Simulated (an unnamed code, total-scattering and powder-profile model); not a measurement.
# Local structure from G(r)

The sample is crystalline ZnAs2Rh2. Simulated PDF in the usual small-box form: Gaussian pair peaks weighted by bi bj/⟨b⟩² (atomic numbers for X-rays), the baseline −4πρ₀r, resolution damping and a Fourier cut at Qmax. Settings: X-ray weights (bi = Z), Uiso Rh 0.0043, As 0.0048, Zn 0.0058 Å², Qmax 27 Å⁻¹, Qdamp 0.045 Å⁻¹, Qbroad 0 Å⁻¹, δ₂ 1 Å², r up to 20.0 Å.

r (Å), G (Å⁻²) and a bar:
```
     1.00      -0.66 ###########
     1.20      -0.80 ###########
     1.60      -1.19 ##########
     1.80      -1.37 #########
     2.20      -1.45 #########
     2.40       4.62 ########################
     2.60      -0.55 ###########
     3.00       0.52 ##############
     3.20       4.86 #########################
     3.40       0.60 ##############
     3.80      -1.38 #########
     4.00      -1.20 ##########
     4.40       1.14 ################
     4.60      -2.02 #######
     4.80      -3.05 #####
     5.20      -1.93 ########
     5.40       4.94 #########################
     5.60       1.79 #################
     6.00       2.86 ####################
     6.20       0.78 ###############
     6.60      -2.31 #######
     6.80      -2.08 #######
     7.00       3.06 ####################
     7.40       0.70 ##############
     7.60      -1.50 #########
     7.80      -3.25 ####
     8.20       2.98 ####################
     8.40       5.59 ###########################
     8.80      -2.51 ######
     9.00      -3.44 ####
     9.20      -1.05 ##########
     9.60       0.59 ##############
     9.80       2.26 ##################
    10.00      -2.09 #######
    10.40       3.43 #####################
    10.60      -1.75 ########
    11.00       0.34 ##############
    11.20       4.23 #######################
    11.40       4.44 ########################
    11.80      -4.83 
    12.00       0.41 ##############
    12.20       0.84 ###############
    12.60      -4.05 ##
    12.80      -0.88 ##########
    13.20      -0.94 ##########
    13.40       1.38 ################
    13.60       6.78 ##############################
    14.00      -1.24 #########
    14.20      -1.98 ########
    14.40       0.25 #############
    14.80      -2.34 #######
    15.00       0.68 ##############
    15.40       0.23 #############
    15.60       2.85 ####################
    15.80       0.57 ##############
    16.20       3.42 #####################
    16.40      -1.02 ##########
    16.60       0.80 ###############
    17.00      -4.93 
    17.20      -1.10 ##########
    17.60      -1.70 ########
    17.80       0.24 #############
    18.00       1.22 ################
    18.40       0.70 ##############
    18.60       1.64 #################
    18.80       1.12 ###############
    19.20      -3.33 ####
    19.40       1.57 #################
    19.80      -1.55 #########
    20.00      -3.18 ####
```

**Question.** Assign the peaks at low r and give the coordination.

| maximum (Å) | G (Å⁻²) | heaviest pairs near it |
| --- | --- | --- |
| 2.44 | 5.1 | Rh–As 2.440 Å, 4 per Rh on average |
| 3.15 | 5.4 | Rh–Zn 3.160 Å, 4 per Rh on average; Rh–Rh 3.109 Å, 4 per Rh on average |
| 3.76 | -1.3 | As–As 3.761 Å, 4 per As on average |
| 4.12 | 0.7 | Rh–As 4.119 Å, 4 per Rh on average |

Weights bi bj/⟨b⟩² an atom pair: Rh–Rh 1.46, Rh–As 1.07, Rh–Zn 0.98, As–As 0.79, As–Zn 0.72, Zn–Zn 0.65.

Further pairs under 3.3 Å, not among the heaviest above: As–As 2.424 Å, 1 per As.

Some elements scatter nearly alike (As and Zn), so their split among the neighbours comes from the model, not from G(r).

Below the shortest distance G follows −4πρ₀r with ρ₀ = 0.0570 Å⁻³, a slope of -0.716 Å⁻³. The cut at Qmax adds ripples of period 2π/Qmax = 0.23 Å.

The structure:

Space group I4/mmm (no. 139), a = 4.3968 Å, c = 9.0824 Å.

| site | atom | x | y | z |
| --- | --- | --- | --- | --- |
| 4d | Rh | 1/2 | 0 | 1/4 |
| 4e | As | 0 | 0 | 0.3665 |
| 2a | Zn | 0 | 0 | 0 |

The structure is made up (other elements in a known structure type) and was relaxed with DFT (PBE) in that symmetry; it need not be stable.

The run (unnamed code, cell relaxation, PBE, ZnAs2Rh2, 5 atoms, k-mesh 10×10×10, cutoff 420 eV) took 68 s on 4 threads of Arm Neoverse V2, shared host.

[Logs are printed without paths, hosts, clocks, repeated set-up lines and the standing remarks that a program may print on its own settings, such as how far it seeks lower states.]

[A formula made up here can match a known compound.]
